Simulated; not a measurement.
**The honeycomb GaAs monolayer under a gate**

How does the honeycomb GaAs monolayer take up charge from its gate?

Program: an electronic-structure code. Level of theory: plane-wave DFT, PBE-D3(BJ), built-in PAW. Results are calculated unless marked as measured.

## (1) Starting point

The cell holds 2 atoms: 1 As and 1 Ga. Cell: a = 4.050 Å, b = 4.050 Å, c = 32.180 Å, α = 90.0°, β = 90.0°, γ = 120.0°. Vacuum lies along c.

## (2) Relaxing the slab

The starting cell is a guess, so the in-plane lattice and the atoms are relaxed first, with the slab cut off from its images along the normal.

File input.yaml:

```yaml
crystal:
  lattice:
    - [4.05, 0.0, 0.0]
    - [-2.025, 3.5074028853, 0.0]
    - [0.0, 0.0, 32.1799999985]
  atoms:
    - { symbol: As, position: [0.6666666667, 0.3333333333, 0.4909881914] }
    - { symbol: Ga, position: [0.3333333333, 0.6666666667, 0.5090118086] }
  periodic: [true, true, false]
kpoints:
  mp_grid: { grid: [12, 12, 1] }
hamiltonian:
  xc: pbe
  dispersion: d3bj
scf:
  occupations: { method: fermi_dirac, width: 0.05 }
  convergence: { dr2_threshold: 1.0e-09 }
relax:
  f_tol: 0.004
  max_steps: 90
  cell: {}
output:
  write_potential: true
  write_density: true
  volumetric_format: npy
```

Command:

```bash
> dft run input.yaml --threads 4 --pin off --max-ram 16384MiB --backend cpu --events-out ev --progress --plain --runs-dir out
```

Numbers of over 12 decimals in the logs are rounded to 6 here.

What it wrote:

```text
Warning: relax.cell: scf.convergence.dr2_threshold = 1e-9 eV is looser than the 1.78672889197e-10 eV advised for a relaxation that steers and ends on the stress (1e-10 eV for each atom of the cell: 2, times the square of relax.cell.stress_2d_tol = 0.05 N/m over 10.6 Å (the atoms' height at the walk's start and 5 Å past either face), 4.726e-2 GPa, over a crystal's default 0.05). What an SCF threshold leaves in a stress goes as its square root, and in the free energy as the threshold itself, and one threshold admits the most on a small cell: [figures from the program's tests cut] Set scf.convergence.dr2_threshold to 1.78672889197e-10 eV or tighter. [rest of the remark cut]
Engine: dft, aarch64-unknown-linux-gnu
Pseudopotentials: kind: paw
Pseudopotential: As, paw, valence charge 15, recommended cutoff 420 eV (normal), As.paw
Pseudopotential: Ga, paw, valence charge 13, recommended cutoff 420 eV (normal), Ga.paw
Functional definition: PBE
  parameter kappa = 0.804
  parameter beta = 0.066725
  exchange = pbe_x(kappa = kappa, mu = beta*pi^2/3)
  correlation = pbe_c(beta = beta)
Crystal: 2 atoms, lattice volume = 457.116 Å³
Basis set: ecut = 420 eV, 8927 PW (Γ), exchange–correlation on 60×60×432 points (8 copies of the dense FFT grid, shifted against one another)
Bands: 18, of which v1, the nominal top of the filled ones, is band 14 counted from 1 (13 counted from 0)
Symmetry: 6 space group operations
Space group: P3m1 (ITA 156), of the structure as read, at distance tolerance 7.7e-5 Å
k-points: 19 of 144 (time reversal used)
Non-local potential: As, projectors of the file, l = 0: 2, l = 1: 2, l = 2: 3, l = 3: 1
Non-local potential: Ga, projectors of the file, l = 0: 2, l = 1: 2, l = 2: 3, l = 3: 1
PAW form: soft (Blöchl's): semilocal exchange-correlation on the pseudo side does not see the compensation charge
PAW one-centre angular grid: As, 590 points (default); XC on 64 Gauss nodes
PAW one-centre angular grid: Ga, 590 points (default); XC on 64 Gauss nodes
Initial density: superposition of atomic densities (neutral atoms: chi_scale 0, normalization atom), corrected by the library's trained network
Initial wavefunctions: pseudopotential atomic-orbital guess
Functional: x = pbe(κ = 0.804, μ = 0.219515), c = pbe(β = 0.066725)
SCF iter   1: F=—  HF=-8639.314955 eV  |F-HF|=—  |Δ(HF+E_count)|=         —  Δρ=1.16e-3  dr2=8.49e-3  ethr=1.77e-3  ⟨swp⟩=9.4  Hψ=2167  notcnv=0
preconditioner: auto → none  [insulator: Δε(μ)=1.071 eV  Ē_g=14.291 eV  σ=0.050 eV  W_gap=1.00  n_scr=16 (ndim 8)  ℏωp=7.4 eV  f_vac=0.845  D(μ)=0.00/eV (n_scr^D=0)  ε∞_Penn≈1.3]
SCF iter   2: F=—  HF=-8639.313319 eV  |F-HF|=—  |Δ(HF+E_count)|=   1.64e-3  Δρ=4.81e-4  dr2=1.51e-3  ethr=3.03e-5  ⟨swp⟩=3.4  Hψ=867  notcnv=0
SCF iter   3: F=—  HF=-8639.314955 eV  |F-HF|=—  |Δ(HF+E_count)|=   1.64e-3  Δρ=3.35e-4  dr2=3.39e-3  ethr=5.41e-6  ⟨swp⟩=3.1  Hψ=633  notcnv=0
SCF iter   4: F=—  HF=-8639.314376 eV  |F-HF|=—  |Δ(HF+E_count)|=   5.79e-4  Δρ=1.18e-4  dr2=9.25e-5  ethr=5.41e-6  ⟨swp⟩=4.0  Hψ=652  notcnv=0
SCF iter   5: F=—  HF=-8639.314478 eV  |F-HF|=—  |Δ(HF+E_count)|=   1.02e-4  Δρ=5.04e-5  dr2=1.08e-5  ethr=3.30e-7  ⟨swp⟩=2.7  Hψ=625  notcnv=0
SCF iter   6: F=—  HF=-8639.314528 eV  |F-HF|=—  |Δ(HF+E_count)|=   5.03e-5  Δρ=8.10e-6  dr2=3.38e-7  ethr=3.86e-8  ⟨swp⟩=3.4  Hψ=717  notcnv=0
SCF iter   7: F=—  HF=-8639.314546 eV  |F-HF|=—  |Δ(HF+E_count)|=   1.76e-5  Δρ=2.63e-6  dr2=2.65e-8  ethr=1.21e-9  ⟨swp⟩=2.9  Hψ=709  notcnv=0
SCF iter   8: F=—  HF=-8639.314546 eV  |F-HF|=—  |Δ(HF+E_count)|=   6.46e-8  Δρ=8.29e-7  dr2=2.39e-9  ethr=9.47e-11  ⟨swp⟩=3.1  Hψ=562  notcnv=0
SCF iter   9: F=-8639.314546 eV  HF=-8639.314546 eV  |F-HF|=2.75e-9  |Δ(HF+E_count)|=   3.78e-8  Δρ=1.70e-7  dr2=9.98e-11  ethr=3.57e-12  ⟨swp⟩=10.8  Hψ=2212  notcnv=0
SCF 1 converged in 9 iterations: F = -8639.314546 eV  dr2 = 9.98e-11
  greatest PAW one-centre occupation: 0.999 electrons in one spin orbital (limit 2), on the As atom at site 0 (counted from 0), in its partial waves of l = 2
relax step   1: F+E_penalty+E_count = -8639.31454581 eV  Δ(F+E_penalty+E_count) = +0.000e0 eV  max|allowed force component| = 1.807e-2 eV/Å  Δτ_max = 0.0000 Å  P = -0.447 N/m  Ω = 457.116 Å³  fix = [c, alpha, beta]  reactions: c -0.000 N/m  (9 SCF iters, accepted)
Crystal: 2 atoms, lattice volume = 453.949 Å³
Basis set: ecut = 420 eV, 8891 PW (Γ), exchange–correlation on 60×60×432 points (8 copies of the dense FFT grid, shifted against one another)
Initial density: handed on by an earlier stage of this run
Initial wavefunctions: those handed on with the density
iter 1 solved again at ethr=8.02e-7 eV; its pass at ethr=3.10e-3 eV (dr2=2.24e-4 eV) is discarded
SCF iter   1: F=—  HF=-8639.316602 eV  |F-HF|=—  |Δ(HF+E_count)|=         —  Δρ=1.55e-4  dr2=2.47e-4  ethr=8.02e-7  ⟨swp⟩=3.0  Hψ=2244  notcnv=0
preconditioner: auto → none  [insulator: Δε(μ)=1.166 eV  Ē_g=14.388 eV  σ=0.050 eV  W_gap=1.00  n_scr=16 (ndim 8)  ℏωp=7.4 eV  f_vac=0.845  D(μ)=0.00/eV (n_scr^D=0)  ε∞_Penn≈1.3]
SCF iter   2: F=—  HF=-8639.316542 eV  |F-HF|=—  |Δ(HF+E_count)|=   6.03e-5  Δρ=8.54e-5  dr2=1.34e-4  ethr=8.02e-7  ⟨swp⟩=2.7  Hψ=558  notcnv=0
SCF iter   3: F=—  HF=-8639.316530 eV  |F-HF|=—  |Δ(HF+E_count)|=   1.21e-5  Δρ=5.27e-5  dr2=7.05e-5  ethr=4.77e-7  ⟨swp⟩=2.6  Hψ=476  notcnv=0
SCF iter   4: F=—  HF=-8639.316520 eV  |F-HF|=—  |Δ(HF+E_count)|=   9.93e-6  Δρ=2.14e-5  dr2=6.31e-6  ethr=2.52e-7  ⟨swp⟩=1.9  Hψ=379  notcnv=0
SCF iter   5: F=—  HF=-8639.316519 eV  |F-HF|=—  |Δ(HF+E_count)|=   4.24e-7  Δρ=5.95e-6  dr2=3.40e-7  ethr=2.25e-8  ⟨swp⟩=2.2  Hψ=486  notcnv=0
SCF iter   6: F=—  HF=-8639.316538 eV  |F-HF|=—  |Δ(HF+E_count)|=   1.89e-5  Δρ=1.22e-6  dr2=5.49e-9  ethr=1.21e-9  ⟨swp⟩=2.6  Hψ=562  notcnv=0
SCF iter   7: F=-8639.316538 eV  HF=-8639.316538 eV  |F-HF|=4.06e-10  |Δ(HF+E_count)|=   4.89e-9  Δρ=3.61e-7  dr2=3.89e-10  ethr=3.57e-12  ⟨swp⟩=10.7  Hψ=2332  notcnv=0
SCF 2 converged in 7 iterations: F = -8639.316538 eV  dr2 = 3.89e-10
relax step   2: F+E_penalty+E_count = -8639.31653809 eV  Δ(F+E_penalty+E_count) = -1.992e-3 eV  max|allowed force component| = 1.795e-2 eV/Å  Δτ_max = 0.0035 Å  P = -0.221 N/m  Ω = 453.949 Å³  energy of the carried Pulay correction = +6.262e-5 eV  fix = [c, alpha, beta]  reactions: c -0.000 N/m  (7 SCF iters, accepted)
Crystal: 2 atoms, lattice volume = 451.180 Å³
Basis set: ecut = 420 eV, 8867 PW (Γ), exchange–correlation on 60×60×432 points (8 copies of the dense FFT grid, shifted against one another)
iter 1 solved again at ethr=5.01e-7 eV; its pass at ethr=3.10e-3 eV (dr2=1.40e-4 eV) is discarded
SCF iter   1: F=—  HF=-8639.317171 eV  |F-HF|=—  |Δ(HF+E_count)|=         —  Δρ=1.35e-4  dr2=1.51e-4  ethr=5.01e-7  ⟨swp⟩=3.2  Hψ=2220  notcnv=0
preconditioner: auto → none  [insulator: Δε(μ)=1.218 eV  Ē_g=14.408 eV  σ=0.050 eV  W_gap=1.00  n_scr=16 (ndim 8)  ℏωp=7.4 eV  f_vac=0.845  D(μ)=0.00/eV (n_scr^D=0)  ε∞_Penn≈1.3]
SCF iter   2: F=—  HF=-8639.317144 eV  |F-HF|=—  |Δ(HF+E_count)|=   2.69e-5  Δρ=6.39e-5  dr2=7.53e-5  ethr=5.01e-7  ⟨swp⟩=2.5  Hψ=545  notcnv=0
SCF iter   3: F=—  HF=-8639.317139 eV  |F-HF|=—  |Δ(HF+E_count)|=   5.78e-6  Δρ=4.23e-5  dr2=3.62e-5  ethr=2.69e-7  ⟨swp⟩=3.5  Hψ=565  notcnv=0
SCF iter   4: F=—  HF=-8639.317134 eV  |F-HF|=—  |Δ(HF+E_count)|=   4.51e-6  Δρ=2.05e-5  dr2=4.35e-6  ethr=1.29e-7  ⟨swp⟩=1.9  Hψ=382  notcnv=0
SCF iter   5: F=—  HF=-8639.317133 eV  |F-HF|=—  |Δ(HF+E_count)|=   1.00e-6  Δρ=6.80e-6  dr2=4.78e-7  ethr=1.55e-8  ⟨swp⟩=2.1  Hψ=527  notcnv=0
SCF iter   6: F=—  HF=-8639.317152 eV  |F-HF|=—  |Δ(HF+E_count)|=   1.92e-5  Δρ=1.30e-6  dr2=6.46e-9  ethr=1.71e-9  ⟨swp⟩=2.8  Hψ=536  notcnv=0
SCF iter   7: F=-8639.317152 eV  HF=-8639.317152 eV  |F-HF|=3.80e-10  |Δ(HF+E_count)|=   5.79e-9  Δρ=4.16e-7  dr2=4.74e-10  ethr=3.57e-12  ⟨swp⟩=10.8  Hψ=2334  notcnv=0
SCF 3 converged in 7 iterations: F = -8639.317152 eV  dr2 = 4.74e-10
relax step   3: F+E_penalty+E_count = -8639.31715237 eV  Δ(F+E_penalty+E_count) = -6.143e-4 eV  max|allowed force component| = 1.107e-2 eV/Å  Δτ_max = 0.0021 Å  P = +0.020 N/m  Ω = 451.180 Å³  energy of the carried Pulay correction = +1.177e-4 eV  fix = [c, alpha, beta]  reactions: c +0.000 N/m  (7 SCF iters, accepted)
[...]
relax step   4: F+E_penalty+E_count = -8639.31717402 eV  Δ(F+E_penalty+E_count) = -2.165e-5 eV  max|allowed force component| = 2.049e-3 eV/Å  Δτ_max = 0.0024 Å  P = +0.001 N/m  Ω = 451.210 Å³  energy of the carried Pulay correction = +1.171e-4 eV  fix = [c, alpha, beta]  reactions: c +0.000 N/m  (6 SCF iters, accepted)
Basis set: ecut = 420 eV, 8867 PW (Γ), exchange–correlation on 54×54×432 points (8 copies of the dense FFT grid, shifted against one another)
Initial wavefunctions: pseudopotential atomic-orbital guess (no wavefunctions were taken with the density)
iter 1 solved again at ethr=3.22e-7 eV; its pass at ethr=3.10e-3 eV (dr2=9.01e-5 eV) is discarded
SCF iter   1: F=—  HF=-8639.317045 eV  |F-HF|=—  |Δ(HF+E_count)|=         —  Δρ=4.29e-6  dr2=2.84e-8  ethr=3.22e-7  ⟨swp⟩=5.3  Hψ=3437  notcnv=0
eigensolver tolerance schedule: the retry pair's looser diagonalisation over-reported the residual by 3165.40 of it (diagonalisation noise at 0.49 of the residual, at the tolerance the schedule requests for it); recorded, not acted on — ethr = c·dr2/N_el stays at c = 1.0e-1
preconditioner: auto → none  [insulator: Δε(μ)=1.232 eV  Ē_g=14.399 eV  σ=0.050 eV  W_gap=1.00  n_scr=16 (ndim 8)  ℏωp=7.4 eV  f_vac=0.845  D(μ)=0.00/eV (n_scr^D=0)  ε∞_Penn≈1.3]
SCF iter   2: F=—  HF=-8639.317060 eV  |F-HF|=—  |Δ(HF+E_count)|=   1.48e-5  Δρ=3.39e-6  dr2=2.47e-8  ethr=1.02e-10  ⟨swp⟩=4.1  Hψ=910  notcnv=0
SCF iter   3: F=—  HF=-8639.317060 eV  |F-HF|=—  |Δ(HF+E_count)|=   1.19e-8  Δρ=1.09e-6  dr2=2.62e-8  ethr=8.82e-11  ⟨swp⟩=2.3  Hψ=571  notcnv=0
SCF iter   4: F=—  HF=-8639.317060 eV  |F-HF|=—  |Δ(HF+E_count)|=   1.91e-9  Δρ=6.82e-7  dr2=1.30e-8  ethr=8.82e-11  ⟨swp⟩=3.5  Hψ=567  notcnv=0
SCF iter   5: F=-8639.317060 eV  HF=-8639.317060 eV  |F-HF|=3.93e-10  |Δ(HF+E_count)|=   2.02e-9  Δρ=2.04e-7  dr2=5.39e-10  ethr=3.57e-12  ⟨swp⟩=13.4  Hψ=2984  notcnv=0
SCF 5 converged in 5 iterations: F = -8639.317060 eV  dr2 = 5.39e-10
relax step   5: F+E_penalty+E_count = -8639.31706006 eV  Δ(F+E_penalty+E_count) = +1.140e-4 eV  max|allowed force component| = 2.028e-3 eV/Å  Δτ_max = 0.0000 Å  P = +0.001 N/m  Ω = 451.210 Å³  fix = [c, alpha, beta]  reactions: c +0.000 N/m  stress off target by 1.03e-3 N/m on what of the cell is left free  SCF on the basis re-selected at this cell (its energy is not comparable with the rows above)  (5 SCF iters)
basis re-selected at this cell: Δ(F+E_penalty+E_count) = +1.140e-4 eV, ΔP = -0.000 N/m vs the last step (what re-selecting the basis moved, of the pressure what is left beyond the Pulay correction that the steps carried, after the strain that the cell walked since its last selection, with what the two solves' SCF thresholds leave and, on support functions, any second-order correction that the steps lacked; it is no measure of the basis error at this ecutwfc). The dense FFT grid was sized anew with the basis: this SCF ran on 27×27×216 points, the steps before it on 30×30×216, so part of this shift can come from that change (see relax.cell in the input reference). [rest of the remark cut]
SCF converged after 5 iterations
Free energy (F): -8639.317060 eV
Harris-Foulkes:  -8639.317060 eV  (|F-HF|=3.93e-10)
Internal energy: -8639.317060 eV  (E = F + TS)
E sigma→0 (E₀):  -8639.317060 eV
Entropy (-TS):   -0.000000 eV (-0.000 meV/atom)
Fermi energy:    -4.538119 eV
--- Per-component energies (eV) ---
  E_band       = -667.965909
  E_kinetic    = 217.071727
  E_local      = -41224.969194  (includes V_loc(G=0)·N_el)
  E_nonlocal   = -246.980581
  E_hartree    = 20449.614266
  E_xc         = -147.253728
  E_vxc        = -135.611224  (∫ρ·V_xc dr)
  E_paw        = -3822.561321  (= ΣΔE_a)
  E_vpaw       = -176.705555  (= ΣTr[D̂ρ^β])
  E_aug_tail   = -0.000117  (compensation charges beyond the density's cutoff)
  E_ewald      = 16136.027563
  E_disp       = -0.265675  (pairwise vdW)
  E_smearing   = -0.000000  (= −TS)
  E_closure    = -0.000000  (closes the sum)
  Σ components = -8639.317060   (vs F -8639.317060, Δ=0.00e0)
--- Forces (eV/Å), atoms counted from 1 ---
  atom   1  As     0.00000000    -0.00000000     0.00203259
  atom   2  Ga     0.00000000     0.00000000    -0.00202251
  max |Σ_I F_I| component: 1.01e-5 eV/Å
--- 2D stress c σ (N/m, compression-positive) ---
        0.001032       0.000000       0.000000
        0.000000       0.001032      -0.000000
        0.000000      -0.000000       0.000000
  P = ½ c Tr σ = 0.0010 N/m
--- Band table (eV; the first three rows and the last of 19) ---
  k-point 0: bands = [... 10 lower, -16.3115, -7.6817, -5.2687, -5.2687, -3.9514, -1.7888, -0.3064, -0.1108]
  k-point 1: bands = [... 10 lower, -16.2459, -7.7123, -6.0093, -5.4048, -3.2443, -1.7029, -0.2592, -0.2081]
  k-point 2: bands = [... 10 lower, -16.0536, -8.1021, -6.6786, -5.7302, -2.6063, -1.5661, -0.1799, 0.0590]
  k-point 18: bands = [... 10 lower, -14.6086, -11.1054, -8.3305, -5.1837, -3.3592, 0.2651, 1.4185, 2.0125]
  the weakly bound empty levels are not read free of the cell's end (no_gap_told)
--- Relaxed structure (4 steps of the walk, 4 accepted, 1 SCFs on fresh bases) ---
  F+E_penalty+E_count = -8639.31706006 eV   max|allowed force component| = 2.028e-3 eV/Å   (the final SCF, on the basis selected at the relaxed cell)
  cell:  # Å, volume = 451.2096 Å³
    - [4.023749, 0.0, 0]
    - [-2.011874, 3.484669, 0]
    - [0, 0, 32.1799999985]
  atoms:
    - { symbol: As, position: [0.666667, 0.333333, 0.490870] }
    - { symbol: Ga, position: [0.333333, 0.666667, 0.509130] }
```

Wall time 18 s (4 threads of Arm Neoverse V1, shared host); peak memory 0.72 GiB.

The steps of the relaxation:

| step | energy less that of the first step (eV) | largest force component (eV/Å) | volume (Å³) |
| --- | --- | --- | --- |
| 1 | 0.0000 | 0.0181 | 457.12 |
| 2 | -0.0020 | 0.0180 | 453.95 |
| 3 | -0.0026 | 0.0111 | 451.18 |
| 4 | -0.0026 | 0.0020 | 451.21 |
| 5* | -0.0025 | 0.0020 | 451.21 |

Relaxation steps marked * repeat the geometry before them on a plane-wave basis chosen anew for their cell, so energy and pressure can jump there.

Forces are held to the 6 operations that the run works with; a distortion that breaks them can't arise in this run.

| cell as run | before | after | change |
| --- | --- | --- | --- |
| a (Å) | 4.050 | 4.024 | -0.6 % |
| b (Å) | 4.050 | 4.024 | -0.6 % |

The relaxed structure:

```cif
data_structure
_symmetry_space_group_name_H-M 'P 1'
_symmetry_Int_Tables_number 1
_cell_length_a 4.0237
_cell_length_b 4.0237
_cell_length_c 32.1800
_cell_angle_alpha 90.000
_cell_angle_beta 90.000
_cell_angle_gamma 120.000
_cell_volume 451.21
loop_
_atom_site_label
_atom_site_type_symbol
_atom_site_fract_x
_atom_site_fract_y
_atom_site_fract_z
_atom_site_occupancy
As1 As 0.66667 0.33333 0.49087 1
Ga2 Ga 0.33333 0.66667 0.50913 1
```

The lattice constant a goes from 4.050 to 4.024 Å.

(Part 1 of 4 ends here.)

[Logs are printed without paths, hosts, clocks, repeated set-up lines and the standing remarks that a program may print on its own settings, such as how far it seeks lower states.]

[Hosts, paths, dates, database ids (printed as entryN), source tags and the programs' standing remarks are cut or masked in the printed files.]

[Maps of the electrostatic potential energy from the program leave out the sawtooth potential of an applied field or a dipole correction, so their vacuum need not be flat; planar profiles and work functions include it.]
